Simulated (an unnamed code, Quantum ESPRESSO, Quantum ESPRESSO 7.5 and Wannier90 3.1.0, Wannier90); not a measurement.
# straight chain of alternating Cu and O, spacing 1.62 Å: Wannier functions and conductance

Wanted: localised orbitals and the quantum conductance of this wire: straight chain of alternating Cu and O, spacing 1.62 Å.

Calculated with Quantum ESPRESSO 7.5 and Wannier90 3.1.0; plane-wave DFT, PBE, GBRV ultrasoft pseudopotentials (cross-check by the unnamed code with PAW datasets).

## 1. Starting point

The cell holds 2 atoms: 1 Cu and 1 O. Cell: a = 8.000 Å, b = 8.000 Å, c = 3.243 Å, α = 90.0°, β = 90.0°, γ = 90.0°. Vacuum lies along a and b. The structure's axis is c.

This run has no spin polarisation although its electron count is odd. A spin-polarised state was not tried and may lie lower.

## 2. SCF with pw.x

Contents of scf.in:

```
&control
  prefix = 'scf'
  outdir = './out'
  pseudo_dir = './pseudo'
  calculation = 'scf'
  tprnfor = .true.
/
&system
  ibrav = 0
  nat = 2
  ntyp = 2
  ecutwfc = 34
  ecutrho = 170
  occupations = 'smearing'
  smearing = 'mv'
  degauss = 0.005
/
&electrons
  conv_thr = 1e-07
  mixing_beta = 0.4
  electron_maxstep = 120
  mixing_mode = 'local-TF'
/
ATOMIC_SPECIES
  Cu  63.5460  cu_pbe_v1.2.uspp.F.UPF
  O   15.9990  o_pbe_v1.2.uspp.F.UPF
CELL_PARAMETERS angstrom
  8.00000000000000 0.00000000000000 0.00000000000000
  0.00000000000000 8.00000000000000 0.00000000000000
  0.00000000000000 0.00000000000000 3.24280000000000
ATOMIC_POSITIONS crystal
  Cu  0.000000000000 0.000000000000 0.000000000000
  O   0.000000000000 0.000000000000 0.500000000000
K_POINTS automatic
  1 1 24 0 0 0
```

The run is started by

```
OMP_NUM_THREADS=1 mpirun -n 2 pw.x -nk 2 -in scf.in > scf.out
```

What it wrote:

```text
Program PWSCF v.7.5 starts
[citation notice left out]

     Parallel version (MPI & OpenMP), running on       2 processor cores
     Number of MPI processes:                 2
     Threads/MPI process:                     1

     MPI processes distributed on     1 nodes
[...]
Current dimensions of program PWSCF are:
     Max number of different atomic species (ntypx) = 10
     Max number of k-points (npk) =  40000
     Max angular momentum in pseudopotentials (lmaxx) =  4
     Message from routine setup:
     using ibrav=0 with symmetry is DISCOURAGED, use correct ibrav instead

     K-points division:     npool     =       2
     Subspace diagonalization in iterative solution of the eigenvalue problem:
     a serial algorithm will be used

     G-vector sticks info
     --------------------
     sticks:   dense  smooth     PW     G-vecs:    dense   smooth      PW
     Sum        3093    2469    733                52493    37563    6049

     Using Slab Decomposition

     bravais-lattice index     =            0
     lattice parameter (alat)  =      15.1178  a.u.
     unit-cell volume          =    1400.5439 (a.u.)^3
     number of atoms/cell      =            2
     number of atomic types    =            2
     number of electrons       =        25.00
     number of Kohn-Sham states=           17
     kinetic-energy cutoff     =      34.0000  Ry
     charge density cutoff     =     170.0000  Ry
     scf convergence threshold =      1.0E-07
     mixing beta               =       0.4000
     number of iterations used =            8  local-TF  mixing
     Exchange-correlation= SLA  PW   PBE  PBE
                           (   1   4   3   4   0   0   0)

     celldm(1)=  15.117809  celldm(2)=   0.000000  celldm(3)=   0.000000
     celldm(4)=   0.000000  celldm(5)=   0.000000  celldm(6)=   0.000000

     crystal axes: (cart. coord. in units of alat)
               a(1) = (   1.000000   0.000000   0.000000 )
               a(2) = (   0.000000   1.000000   0.000000 )
               a(3) = (   0.000000   0.000000   0.405350 )

     reciprocal axes: (cart. coord. in units 2 pi/alat)
               b(1) = (  1.000000  0.000000  0.000000 )
               b(2) = (  0.000000  1.000000  0.000000 )
               b(3) = (  0.000000  0.000000  2.467004 )

     PseudoPot. # 1 for Cu read from file:
     ./pseudo/cu_pbe_v1.2.uspp.F.UPF
     Pseudo is Ultrasoft + core correction, Zval = 19.0
     Generated by new atomic code, or converted to UPF format
     Using radial grid of  867 points,  6 beta functions with:
                l(1) =   0
                l(2) =   0
                l(3) =   1
                l(4) =   1
                l(5) =   2
                l(6) =   2
     Q(r) pseudized with  8 coefficients,  rinner =    1.150   1.150   1.150
                                                       1.150   1.150

     PseudoPot. # 2 for O  read from file:
     ./pseudo/o_pbe_v1.2.uspp.F.UPF
     Pseudo is Ultrasoft + core correction, Zval =  6.0
     Generated by new atomic code, or converted to UPF format
     Using radial grid of  737 points,  5 beta functions with:
                l(1) =   0
                l(2) =   0
                l(3) =   1
                l(4) =   1
                l(5) =   2
     Q(r) pseudized with  8 coefficients,  rinner =    0.900   0.900   0.900
                                                       0.900   0.900

     atomic species   valence    mass     pseudopotential
     Cu               19.00    63.54600     Cu( 1.00)
     O                 6.00    15.99900     O ( 1.00)

     16 Sym. Ops., with inversion, found

   Cartesian axes

     site n.     atom                  positions (alat units)
         1        Cu     tau(   1) = (   0.0000000   0.0000000   0.0000000  )
         2        O      tau(   2) = (   0.0000000   0.0000000   0.2026750  )

     number of k points=    13  Marzari-Vanderbilt smearing, width (Ry)=  0.0050
                       cart. coord. in units 2pi/alat
        k(    1) = (   0.0000000   0.0000000   0.0000000), wk =   0.0833333
        k(    2) = (   0.0000000   0.0000000   0.1027918), wk =   0.1666667
        k(    3) = (   0.0000000   0.0000000   0.2055837), wk =   0.1666667
        k(    4) = (   0.0000000   0.0000000   0.3083755), wk =   0.1666667
        k(    5) = (   0.0000000   0.0000000   0.4111673), wk =   0.1666667
        k(    6) = (   0.0000000   0.0000000   0.5139591), wk =   0.1666667
        k(    7) = (   0.0000000   0.0000000   0.6167510), wk =   0.1666667
        k(    8) = (   0.0000000   0.0000000   0.7195428), wk =   0.1666667
        k(    9) = (   0.0000000   0.0000000   0.8223346), wk =   0.1666667
        k(   10) = (   0.0000000   0.0000000   0.9251264), wk =   0.1666667
[...]
k(   13) = (   0.0000000   0.0000000  -1.2335019), wk =   0.0833333

     Dense  grid:    52493 G-vectors     FFT dimensions: (  64,  64,  25)

     Smooth grid:    37563 G-vectors     FFT dimensions: (  60,  60,  24)

     Estimated max dynamical RAM per process >     119.68 MB

     Estimated total dynamical RAM >     226.55 MB

     Check: negative core charge=   -0.000001

     Initial potential from superposition of free atoms

     starting charge      24.0000, renormalised to      25.0000

     negative rho (up, down):  3.028E-03 0.000E+00
     Starting wfcs are   17 randomized atomic wfcs

     total cpu time spent up to now is        0.7 secs

     per-process dynamical memory:    41.4 Mb

     Self-consistent Calculation

     iteration #  1     ecut=    34.00 Ry     beta= 0.40
     Davidson diagonalization with overlap
     ethr =  1.00E-02,  avg # of iterations =  7.4

     negative rho (up, down):  2.125E-02 0.000E+00

     total cpu time spent up to now is        2.0 secs

     total energy              =    -435.48637013 Ry
     estimated scf accuracy    <       3.75190209 Ry

     iteration #  2     ecut=    34.00 Ry     beta= 0.40
[...]
negative rho (up, down):  2.094E-02 0.000E+00

[...]
total energy              =    -435.89193594 Ry
     estimated scf accuracy    <       0.05938695 Ry

     iteration #  3     ecut=    34.00 Ry     beta= 0.40
[...]
negative rho (up, down):  1.528E-02 0.000E+00

[...]
total energy              =    -435.91321146 Ry
     estimated scf accuracy    <       0.01976678 Ry

     iteration #  4     ecut=    34.00 Ry     beta= 0.40
[...]
negative rho (up, down):  1.011E-02 0.000E+00

[...]
total energy              =    -435.91590080 Ry
     estimated scf accuracy    <       0.00497578 Ry

     iteration #  5     ecut=    34.00 Ry     beta= 0.40
[...]
negative rho (up, down):  6.015E-03 0.000E+00

[...]
total energy              =    -435.91649464 Ry
     estimated scf accuracy    <       0.00090813 Ry

     iteration #  6     ecut=    34.00 Ry     beta= 0.40
[...]
negative rho (up, down):  2.778E-03 0.000E+00

[...]
total energy              =    -435.91645470 Ry
     estimated scf accuracy    <       0.00011635 Ry

     iteration #  7     ecut=    34.00 Ry     beta= 0.40
[...]
negative rho (up, down):  1.060E-03 0.000E+00

[...]
total energy              =    -435.91643051 Ry
     estimated scf accuracy    <       0.00001647 Ry

     iteration #  8     ecut=    34.00 Ry     beta= 0.40
[...]
negative rho (up, down):  1.524E-04 0.000E+00

[...]
total energy              =    -435.91641296 Ry
     estimated scf accuracy    <       0.00003736 Ry

     iteration #  9     ecut=    34.00 Ry     beta= 0.40
[...]
negative rho (up, down):  7.261E-05 0.000E+00

[...]
total energy              =    -435.91642079 Ry
     estimated scf accuracy    <       0.00000563 Ry

     iteration # 10     ecut=    34.00 Ry     beta= 0.40
[...]
negative rho (up, down):  8.159E-05 0.000E+00

[...]
total energy              =    -435.91642059 Ry
     estimated scf accuracy    <       0.00000156 Ry

     iteration # 11     ecut=    34.00 Ry     beta= 0.40
[...]
negative rho (up, down):  9.862E-05 0.000E+00

[...]
total energy              =    -435.91642101 Ry
     estimated scf accuracy    <       0.00000027 Ry

     iteration # 12     ecut=    34.00 Ry     beta= 0.40
[...]
negative rho (up, down):  1.048E-04 0.000E+00

[...]
End of self-consistent calculation

          k = 0.0000 0.0000 0.0000 (  4647 PWs)   bands (ev):

  -116.7213 -74.5383 -73.8762 -73.8762 -22.8284  -8.0127  -7.0570  -7.0570
    -6.7117  -6.7117  -6.2425  -6.2396  -6.2381  -0.2943   1.8567   1.8567
     2.2865

          k = 0.0000 0.0000 0.1028 (  4679 PWs)   bands (ev):

  -116.7214 -74.5384 -73.8763 -73.8763 -22.8143  -8.1557  -7.2547  -7.2547
    -6.4988  -6.4988  -6.2421  -6.2402  -6.1525  -0.2459   1.8724   1.8724
     2.3254

          k = 0.0000 0.0000 0.2056 (  4679 PWs)   bands (ev):

  -116.7215 -74.5381 -73.8763 -73.8763 -22.7718  -8.5134  -7.5444  -7.5444
    -6.2404  -6.2389  -6.1593  -6.1593  -5.9567  -0.1067   1.9188   1.9188
     2.4414

          k = 0.0000 0.0000 0.3084 (  4691 PWs)   bands (ev):

  -116.7216 -74.5380 -73.8762 -73.8762 -22.7033  -8.9838  -7.8246  -7.8246
    -6.2369  -6.2354  -5.7986  -5.7986  -5.7382   0.1081   1.9935   1.9935
     2.6315

          k = 0.0000 0.0000 0.4112 (  4675 PWs)   bands (ev):

  -116.7217 -74.5376 -73.8760 -73.8760 -22.6115  -9.5034  -8.0826  -8.0826
    -6.2321  -6.2303  -5.5347  -5.4290  -5.4290   0.3797   2.0923   2.0923
     2.8895

          k = 0.0000 0.0000 0.5140 (  4687 PWs)   bands (ev):

  -116.7219 -74.5371 -73.8761 -73.8761 -22.5007 -10.0344  -8.3165  -8.3165
    -6.2286  -6.2265  -5.3570  -5.0606  -5.0606   0.6920   2.2090   2.2090
     3.2062

[...]
the Fermi energy is    -3.7742 ev

!    total energy              =    -435.91642106 Ry
     estimated scf accuracy    <          5.9E-09 Ry
     smearing contrib. (-TS)   =      -0.00027346 Ry
     internal energy E=F+TS    =    -435.91614760 Ry

     The total energy is F=E-TS. E is the sum of the following terms:
     one-electron contribution =    -771.17648027 Ry
     hartree contribution      =     384.77658846 Ry
     xc contribution           =     -45.89767431 Ry
     ewald contribution        =      -3.61858148 Ry

     convergence has been achieved in  12 iterations

     negative rho (up, down):  1.048E-04 0.000E+00

     Forces acting on atoms (cartesian axes, Ry/au):

     atom    1 type  1   force =     0.00000000    0.00000000    0.00000000
     atom    2 type  2   force =     0.00000000    0.00000000    0.00000000

     Total force =     0.000000     Total SCF correction =     0.000000

[...]
=------------------------------------------------------------------------------=
   JOB DONE.
=------------------------------------------------------------------------------=
```

Elapsed: 15 s, on 2 MPI ranks of Arm Neoverse V2, shared host; peak memory 0.31 GiB.

This step gave:

| Quantity | Value |
| --- | --- |
| free energy | -5930.9451 eV |
| Fermi energy | -3.774 eV |

The program's own clock; routines nest. Time by routine:

```tsv
routine	wall time (s)	calls
PWSCF	14.06	1
electrons	13.16	1
c_bands	6.69	12
cegterg	6.19	84
h_psi	4.81	399
fftw	4.45	9028
vloc_psi	4.25	399
sum_band	2.48	12
mix_rho	2.24	12
newd	1.49	13
ffts	1.11	1378
init_run	0.58	1
calbec	0.4	511
v_of_rho	0.37	13
```

The run needed 12 iterations to bring the estimated error under 1e-07 Ry.

## 3. Full uniform mesh without symmetry

Wannier90 needs the states on a whole uniform mesh, listed point by point, without symmetry.

Contents of nscf.in:

```
&control
  prefix = 'nscf'
  outdir = './out'
  pseudo_dir = './pseudo'
  calculation = 'nscf'
/
&system
  ibrav = 0
  nat = 2
  ntyp = 2
  ecutwfc = 34
  ecutrho = 170
  occupations = 'smearing'
  smearing = 'mv'
  degauss = 0.005
  nosym = .true.
  noinv = .true.
  nbnd = 28
/
&electrons
  conv_thr = 1e-09
  mixing_beta = 0.4
  electron_maxstep = 120
  mixing_mode = 'local-TF'
  diago_full_acc = .true.
/
ATOMIC_SPECIES
  Cu  63.5460  cu_pbe_v1.2.uspp.F.UPF
  O   15.9990  o_pbe_v1.2.uspp.F.UPF
CELL_PARAMETERS angstrom
  8.00000000000000 0.00000000000000 0.00000000000000
  0.00000000000000 8.00000000000000 0.00000000000000
  0.00000000000000 0.00000000000000 3.24280000000000
ATOMIC_POSITIONS crystal
  Cu  0.000000000000 0.000000000000 0.000000000000
  O   0.000000000000 0.000000000000 0.500000000000
K_POINTS crystal
12
  0.0000000000 0.0000000000 0.0000000000 0.0833333333
  0.0000000000 0.0000000000 0.0833333333 0.0833333333
  0.0000000000 0.0000000000 0.1666666667 0.0833333333
  0.0000000000 0.0000000000 0.2500000000 0.0833333333
  0.0000000000 0.0000000000 0.3333333333 0.0833333333
  0.0000000000 0.0000000000 0.4166666667 0.0833333333
  0.0000000000 0.0000000000 0.5000000000 0.0833333333
  0.0000000000 0.0000000000 0.5833333333 0.0833333333
  0.0000000000 0.0000000000 0.6666666667 0.0833333333
  0.0000000000 0.0000000000 0.7500000000 0.0833333333
  0.0000000000 0.0000000000 0.8333333333 0.0833333333
  0.0000000000 0.0000000000 0.9166666667 0.0833333333
```

The run is started by

```
cp -r out/scf.save out/nscf.save
cp out/scf.xml out/nscf.xml
OMP_NUM_THREADS=1 mpirun -n 2 pw.x -nk 1 -in nscf.in > nscf.out
```

What it wrote:

```text
[banner, memory and clock lines left out]
Program PWSCF v.7.5 starts
[citation notice left out]

[...]
bravais-lattice index     =            0
     lattice parameter (alat)  =      15.1178  a.u.
     unit-cell volume          =    1400.5439 (a.u.)^3
     number of atoms/cell      =            2
     number of atomic types    =            2
     number of electrons       =        25.00
     number of Kohn-Sham states=           28
     kinetic-energy cutoff     =      34.0000  Ry
     charge density cutoff     =     170.0000  Ry
     Exchange-correlation= SLA  PW   PBE  PBE
                           (   1   4   3   4   0   0   0)

[...]
PseudoPot. # 1 for Cu read from file:
     ./pseudo/cu_pbe_v1.2.uspp.F.UPF
     Pseudo is Ultrasoft + core correction, Zval = 19.0
     Generated by new atomic code, or converted to UPF format
     Using radial grid of  867 points,  6 beta functions with:
                l(1) =   0
                l(2) =   0
                l(3) =   1
                l(4) =   1
                l(5) =   2
                l(6) =   2
     Q(r) pseudized with  8 coefficients,  rinner =    1.150   1.150   1.150
                                                       1.150   1.150

     PseudoPot. # 2 for O  read from file:
     ./pseudo/o_pbe_v1.2.uspp.F.UPF
     Pseudo is Ultrasoft + core correction, Zval =  6.0
     Generated by new atomic code, or converted to UPF format
     Using radial grid of  737 points,  5 beta functions with:
                l(1) =   0
                l(2) =   0
                l(3) =   1
                l(4) =   1
                l(5) =   2
     Q(r) pseudized with  8 coefficients,  rinner =    0.900   0.900   0.900
                                                       0.900   0.900

     atomic species   valence    mass     pseudopotential
     Cu               19.00    63.54600     Cu( 1.00)
     O                 6.00    15.99900     O ( 1.00)

     No symmetry found

[...]
number of k points=    12  Marzari-Vanderbilt smearing, width (Ry)=  0.0050
[...]
Dense  grid:    52493 G-vectors     FFT dimensions: (  64,  64,  25)

     Smooth grid:    37563 G-vectors     FFT dimensions: (  60,  60,  24)

     Check: negative core charge=   -0.000001

     The potential is recalculated from file :
     ./out/nscf.save/charge-density

     negative rho (up, down):  1.048E-04 0.000E+00
     Starting wfcs are   17 randomized atomic wfcs +   11 random wfcs

     Band Structure Calculation
     Davidson diagonalization with overlap

     ethr =  4.00E-12,  avg # of iterations = 59.9

     End of band structure calculation

          k = 0.0000 0.0000 0.0000 (  4647 PWs)   bands (ev):

  -116.7198 -74.5369 -73.8748 -73.8748 -22.8289  -8.0131  -7.0575  -7.0575
    -6.7106  -6.7106  -6.2413  -6.2385  -6.2371  -0.2941   1.8567   1.8567
     2.2862   2.5127   4.1884   4.6267   4.6267   4.9782   8.2420   8.4479
     8.4479   8.9976  10.4890  10.8401

          k = 0.0000 0.0000 0.2056 (  4679 PWs)   bands (ev):

  -116.7200 -74.5367 -73.8749 -73.8749 -22.7722  -8.5136  -7.5443  -7.5443
    -6.2392  -6.2377  -6.1587  -6.1587  -5.9558  -0.1065   1.9188   1.9188
     2.4412   2.6108   4.2848   4.7030   4.7030   5.0945   8.3356   8.4331
     8.4331   9.0122  10.5824  10.8311

[...]
the Fermi energy is    -3.7671 ev
     (compare with:    -3.7742 eV, computed in scf)

[...]
```

Elapsed: 11 s, on 2 MPI ranks; peak memory 0.12 GiB.

This step gave:

```
Fermi energy : -3.767 eV
```

The program's own clock; routines nest. Time by routine:

```tsv
routine	wall time (s)	calls
PWSCF	10.76	1
electrons	10.38	1
c_bands	10.38	1
cegterg	10.05	42
h_psi	6.85	773
vloc_psi	6.22	773
fftw	5.69	17656
cdiaghg	0.51	731
h_psi:calbec	0.31	773
calbec	0.31	773
add_vuspsi	0.29	773
s_psi	0.28	773
init_run	0.25	1
newd	0.12	1
```

[end of part 1 of 5]

[Logs are printed without paths, hosts, clocks, repeated set-up lines and the standing remarks that a program may print on its own settings, such as how far it seeks lower states.]

[Hosts, paths, dates, database ids (printed as entryN), source tags and the programs' standing remarks are cut or masked in the printed files.]

[Maps of the electrostatic potential energy from the unnamed code leave out the sawtooth potential of an applied field or a dipole correction, so their vacuum need not be flat; planar profiles and work functions include it.]
